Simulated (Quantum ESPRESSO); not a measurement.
# Carriers in ZnS (2H polytype, cell built by hand), part 5 of 7

Wanted: the gap, valleys, effective masses and constant-relaxation-time transport of ZnS (2H polytype, cell built by hand).

Quantum ESPRESSO 7.5; DFT PBEsol, scalar-relativistic, plane waves, GBRV ultrasoft pseudopotentials.

So far, gap on the ground-state mesh (eV): step 2 (a first look on a coarse mesh) 2.04; step 3 (relaxation) 2.16; step 4 (ground state) 2.16. The relaxed cell has a = 3.778, c = 6.201 Å (conventional setting).

### 6. Bands along a path

The levels are followed along a path through the zone.

A path through the symmetry points, for the eye.

Input file bands.in:

```
 &control
  verbosity = 'high'
    calculation='bands',
    prefix='x',
    outdir='./tmp',
    pseudo_dir='./pseudo',
 /
 &system
  nbnd = 36
    ibrav=0,
    nat=4,
    ntyp=2,
    ecutwfc=45.0,
    ecutrho=270.0,
    occupations='fixed',
 /
 &electrons
  diago_full_acc = .true.
  diago_thr_init = 1.0d-9
    conv_thr=1.0d-12,
    mixing_beta=0.7,
    electron_maxstep=100,
 /
ATOMIC_SPECIES
 Zn     65.3800  Zn.upf
 S      32.0600  S.upf
CELL_PARAMETERS angstrom
     3.777874312    0.000000000    0.000000000
    -1.888937156    3.271735126    0.000000000
     0.000000000    0.000000000    6.201230615
ATOMIC_POSITIONS crystal
 Zn     0.333333333   0.666666667   0.000432228
 Zn     0.666666667   0.333333333   0.500432228
 S      0.333333333   0.666666667   0.374567772
 S      0.666666667   0.333333333   0.874567772
K_POINTS crystal
 75
   0.000000000  0.000000000  0.000000000 1
   0.062500000  0.000000000  0.000000000 1
   0.125000000  0.000000000  0.000000000 1
   0.187500000  0.000000000  0.000000000 1
   0.250000000  0.000000000  0.000000000 1
   0.312500000  0.000000000  0.000000000 1
   0.375000000  0.000000000  0.000000000 1
   0.437500000  0.000000000  0.000000000 1
      [... 67 more points cut here ...]
```

Launch:

```sh
> OMP_NUM_THREADS=1 mpirun -n 4 pw.x -nk 4 -in bands.in > bands.out
```

What it wrote:

```text
[banner, memory and clock lines left out]
Program PWSCF v.7.5

     Atomic positions and unit cell read from directory:
     ./tmp/x.save/

     Message from routine setup:
     using ibrav=0 with symmetry is DISCOURAGED, use correct ibrav instead

     G-vector sticks info

     bravais-lattice index     =            0
     lattice parameter (alat)  =       7.1391  a.u.
     unit-cell volume          =     517.2496 (a.u.)^3
     number of atoms/cell      =            4
     number of atomic types    =            2
     number of electrons       =        52.00
     number of Kohn-Sham states=           36
     kinetic-energy cutoff     =      45.0000  Ry
     charge density cutoff     =     270.0000  Ry
     Exchange-correlation= SLA  PW   PSX  PSC
                           (   1   4  10   8   0   0   0)

     celldm(1)=   7.139148  celldm(2)=   0.000000  celldm(3)=   0.000000
     celldm(4)=   0.000000  celldm(5)=   0.000000  celldm(6)=   0.000000

     crystal axes: (cart. coord. in units of alat)
               a(1) = (   1.000000   0.000000   0.000000 )
               a(2) = (  -0.500000   0.866025   0.000000 )
               a(3) = (   0.000000   0.000000   1.641460 )

     reciprocal axes: (cart. coord. in units 2 pi/alat)
               b(1) = (  1.000000  0.577350 -0.000000 )
               b(2) = (  0.000000  1.154701  0.000000 )
               b(3) = (  0.000000 -0.000000  0.609214 )

     PseudoPot. # 1 for Zn read from file:
     ./pseudo/Zn.upf
     Pseudo is Ultrasoft, Zval = 20.0
     Using radial grid of  943 points,  6 beta functions with:
                l(1) =   0
                l(2) =   0
                l(3) =   1
                l(4) =   1
                l(5) =   2
                l(6) =   2
     Q(r) pseudized with  8 coefficients,  rinner =    1.100   1.100   1.100
                                                       1.100   1.100

     PseudoPot. # 2 for S  read from file:
     ./pseudo/S.upf
     Pseudo is Ultrasoft + core correction, Zval =  6.0
     Using radial grid of  907 points,  6 beta functions with:
                l(1) =   0
                l(2) =   0
                l(3) =   1
                l(4) =   1
                l(5) =   2
                l(6) =   2
     Q(r) pseudized with  8 coefficients,  rinner =    1.300   1.300   1.300
                                                       1.300   1.300

     atomic species   valence    mass     pseudopotential
     Zn               20.00    65.38000     Zn( 1.00)
     S                 6.00    32.06000     S ( 1.00)

     12 Sym. Ops. (no inversion) found ( 6 have fractional translation)

   Cartesian axes

     site n.     atom                  positions (alat units)
         1        Zn     tau(   1) = (  -0.0000000   0.5773503   0.0007095  )
         2        Zn     tau(   2) = (   0.5000000   0.2886751   0.8214396  )
         3        S      tau(   3) = (  -0.0000000   0.5773503   0.6148381  )
         4        S      tau(   4) = (   0.5000000   0.2886751   1.4355683  )

   Crystallographic axes

     site n.     atom                  positions (cryst. coord.)
         1        Zn     tau(   1) = (  0.3333333  0.6666667  0.0004322  )
         2        Zn     tau(   2) = (  0.6666667  0.3333333  0.5004322  )
         3        S      tau(   3) = (  0.3333333  0.6666667  0.3745678  )
         4        S      tau(   4) = (  0.6666667  0.3333333  0.8745678  )

     number of k points=    75
                       cart. coord. in units 2pi/alat
        k(    1) = (   0.0000000   0.0000000   0.0000000), wk =   0.0266667
        k(    2) = (   0.0625000   0.0360844   0.0000000), wk =   0.0266667
        k(    3) = (   0.1250000   0.0721688   0.0000000), wk =   0.0266667
        k(    4) = (   0.1875000   0.1082532   0.0000000), wk =   0.0266667
        k(    5) = (   0.2500000   0.1443376   0.0000000), wk =   0.0266667
        k(    6) = (   0.3125000   0.1804220   0.0000000), wk =   0.0266667
        [...]

                       cryst. coord.
        k(    1) = (   0.0000000   0.0000000   0.0000000), wk =   0.0266667
        k(    2) = (   0.0625000   0.0000000   0.0000000), wk =   0.0266667
        k(    3) = (   0.1250000   0.0000000   0.0000000), wk =   0.0266667
        k(    4) = (   0.1875000  -0.0000000   0.0000000), wk =   0.0266667
        k(    5) = (   0.2500000   0.0000000   0.0000000), wk =   0.0266667
        k(    6) = (   0.3125000  -0.0000000   0.0000000), wk =   0.0266667
        [...]

     Dense  grid:    38719 G-vectors     FFT dimensions: (  40,  40,  64)

     Smooth grid:    21171 G-vectors     FFT dimensions: (  32,  32,  54)

     Dynamical RAM for                 wfc:       1.45 MB

     Dynamical RAM for     wfc (w. buffer):       1.45 MB

     Dynamical RAM for           str. fact:       1.18 MB

     Dynamical RAM for           local pot:       0.00 MB

     Dynamical RAM for          nlocal pot:       2.90 MB

     Dynamical RAM for                qrad:       2.64 MB

     Dynamical RAM for          rho,v,vnew:       4.12 MB

     Dynamical RAM for           G-vectors:       2.38 MB

     Dynamical RAM for          h,s,v(r/c):       0.24 MB

     Dynamical RAM for          <psi|beta>:       0.04 MB

     Dynamical RAM for                 psi:       2.90 MB

     Dynamical RAM for                hpsi:       2.90 MB

     Dynamical RAM for                spsi:       2.90 MB

     Dynamical RAM for      wfcinit/wfcrot:       2.93 MB

     Dynamical RAM for           addusdens:      28.21 MB

     The potential is recalculated from file :
     ./tmp/x.save/charge-density

     Starting wfcs are   34 randomized atomic wfcs +    2 random wfcs

     Band Structure Calculation
     Davidson diagonalization with overlap

     Computing kpt #:     1  of    19 on this pool

     Computing kpt #:     2  of    19 on this pool

     Computing kpt #:     3  of    19 on this pool

     Computing kpt #:     4  of    19 on this pool

     Computing kpt #:     5  of    19 on this pool

     Computing kpt #:     6  of    19 on this pool

     Computing kpt #:     7  of    19 on this pool

     Computing kpt #:     8  of    19 on this pool

     Computing kpt #:     9  of    19 on this pool

     Computing kpt #:    10  of    19 on this pool

     Computing kpt #:    11  of    19 on this pool

     Computing kpt #:    12  of    19 on this pool

     Computing kpt #:    13  of    19 on this pool

     Computing kpt #:    14  of    19 on this pool

     Computing kpt #:    15  of    19 on this pool

     Computing kpt #:    16  of    19 on this pool

     Computing kpt #:    17  of    19 on this pool

     Computing kpt #:    18  of    19 on this pool

     Computing kpt #:    19  of    19 on this pool

     ethr =  1.00E-09,  avg # of iterations = 32.3

     End of band structure calculation

          k = 0.0000 0.0000 0.0000 (  2671 PWs)   bands (ev):

  -117.5945-117.5945 -71.9241 -71.9241 -71.9240 -71.9240 -71.9234 -71.9232
    -6.3100  -5.3046   0.5818   0.5987   0.5987   0.6853   0.6853   1.0703
     1.0703   1.1544   1.1544   1.2926   1.5141   6.1410   6.1410   6.9943
     7.0848   7.0848   9.2494  10.1089  13.2548  13.2548  13.5021  14.6658
    14.6658  16.2804  16.9566  16.9566

          k = 0.0625 0.0361 0.0000 (  2645 PWs)   bands (ev):

  -117.5945-117.5945 -71.9240 -71.9240 -71.9239 -71.9239 -71.9233 -71.9232
    -6.2815  -5.2882   0.5854   0.5980   0.6045   0.6875   0.6935   1.0663
     1.0699   1.1242   1.1559   1.3238   1.5501   5.9012   6.0720   6.7968
     6.9603   7.0493   9.5137  10.3339  13.1011  13.3383  13.5969  14.5783
    14.7910  16.0904  16.6305  16.8598

          k = 0.1250 0.0722 0.0000 (  2651 PWs)   bands (ev):

  -117.5945-117.5945 -71.9240 -71.9240 -71.9240 -71.9239 -71.9233 -71.9232
    -6.1982  -5.2419   0.5837   0.6079   0.6204   0.6959   0.7171   1.0543
     1.0697   1.0825   1.1597   1.3588   1.6666   5.3235   5.8870   6.1864
     6.8494   6.9461  10.0462  10.8152  12.8241  13.5562  13.7757  14.4513
    15.1481  15.5563  16.2549  16.6983

          k = 0.1875 0.1083 0.0000 (  2651 PWs)   bands (ev):

  -117.5945-117.5945 -71.9241 -71.9240 -71.9240 -71.9239 -71.9233 -71.9232
    -6.0665  -5.1734   0.5755   0.6280   0.6426   0.7160   0.7534   1.0376
     1.0562   1.0727   1.1651   1.3796   1.8470   4.6256   5.4919   5.6338
     6.6613   6.7897  10.5731  11.1328  12.7590  13.6921  13.8077  14.6991
    15.0961  15.6901  16.0034  16.6971

     [... levels at further points cut ...]
          k = 0.3333 0.5774 0.0000 (  2616 PWs)   bands (ev):

  -117.5945-117.5945 -71.9240 -71.9240 -71.9240 -71.9240 -71.9232 -71.9232
    -5.0542  -5.0542   0.6094   0.8219   0.8219   0.9496   1.0222   1.0222
     1.0816   1.0982   1.3457   1.3457   2.6234   2.6234   3.0211   4.6272
     4.6272   4.8779  11.1014  13.0258  13.0258  14.8014  14.9864  14.9864
    16.5501  16.5501  17.1418  18.3810

     XML data file, pseudopotentials, collected wavefunctions
```

Elapsed: 21 s, on 4 MPI ranks of Intel Xeon at 2.70GHz, shared host; peak memory 0.09 GiB; 81 s of CPU time.

Electronic bands along the path, in eV, zero at the Fermi or highest occupied level of the dense run; v1 is the highest filled band, c1 the lowest empty one:

| point | v4 | v3 | v2 | v1 | c1 | c2 | c3 | c4 |
| --- | --- | --- | --- | --- | --- | --- | --- | --- |
| Γ | -0.94 | -0.09 | 0.00 | 0.00 | 2.17 | 3.02 | 6.17 | 6.17 |
| halfway | -2.28 | -1.72 | -0.69 | -0.48 | 3.88 | 3.99 | 5.78 | 6.43 |
| M | -3.45 | -2.36 | -1.80 | -0.94 | 3.50 | 4.20 | 4.95 | 6.76 |
| halfway | -3.50 | -2.85 | -1.96 | -1.61 | 4.43 | 4.78 | 5.15 | 6.96 |
| K | -4.06 | -2.46 | -2.46 | -2.21 | 4.02 | 5.94 | 5.94 | 7.72 |
| halfway | -2.81 | -2.10 | -0.90 | -0.84 | 4.39 | 4.97 | 5.48 | 5.68 |
| Γ | -0.94 | -0.09 | 0.00 | 0.00 | 2.17 | 3.02 | 6.17 | 6.17 |
| halfway | -0.82 | -0.82 | -0.15 | -0.15 | 3.08 | 3.18 | 6.12 | 6.27 |
| A | -0.49 | -0.49 | -0.49 | -0.49 | 3.50 | 3.50 | 6.63 | 6.63 |
| halfway | -1.81 | -1.81 | -1.15 | -1.15 | 4.17 | 4.17 | 5.70 | 5.70 |
| L | -1.73 | -1.73 | -1.70 | -1.70 | 3.40 | 3.40 | 5.08 | 5.08 |
| halfway | -2.58 | -2.58 | -1.51 | -1.51 | 4.04 | 4.04 | 5.74 | 5.74 |
| H | -3.22 | -3.22 | -1.43 | -1.43 | 4.41 | 4.41 | 6.16 | 6.16 |
| halfway | -1.81 | -1.81 | -1.59 | -1.59 | 4.62 | 4.62 | 5.76 | 5.76 |
| A | -0.49 | -0.49 | -0.49 | -0.49 | 3.50 | 3.50 | 6.63 | 6.63 |
| jump to L | -1.73 | -1.73 | -1.70 | -1.70 | 3.40 | 3.40 | 5.08 | 5.08 |
| halfway | -2.77 | -2.17 | -1.50 | -1.18 | 3.34 | 3.65 | 5.60 | 5.85 |
| M | -3.45 | -2.36 | -1.80 | -0.94 | 3.50 | 4.20 | 4.95 | 6.76 |
| jump to H | -3.22 | -3.22 | -1.43 | -1.43 | 4.41 | 4.41 | 6.16 | 6.16 |
| halfway | -3.82 | -2.54 | -1.94 | -1.94 | 4.66 | 5.17 | 5.17 | 7.44 |
| K | -4.06 | -2.46 | -2.46 | -2.21 | 4.02 | 5.94 | 5.94 | 7.72 |

On this path the gap is direct, 2.17 eV, with the valence top at Γ and the conduction bottom at Γ.

[end of part 5 of 7]

[Launcher and loader lines and one remark on files are left out of these logs.]

[Logs are printed without paths, hosts, clocks, repeated set-up lines and the standing remarks that a program may print on its own settings, such as how far it seeks lower states.]

[Hosts, paths, dates, database ids (printed as entryN), source tags and the programs' standing remarks are cut or masked in the printed files.]
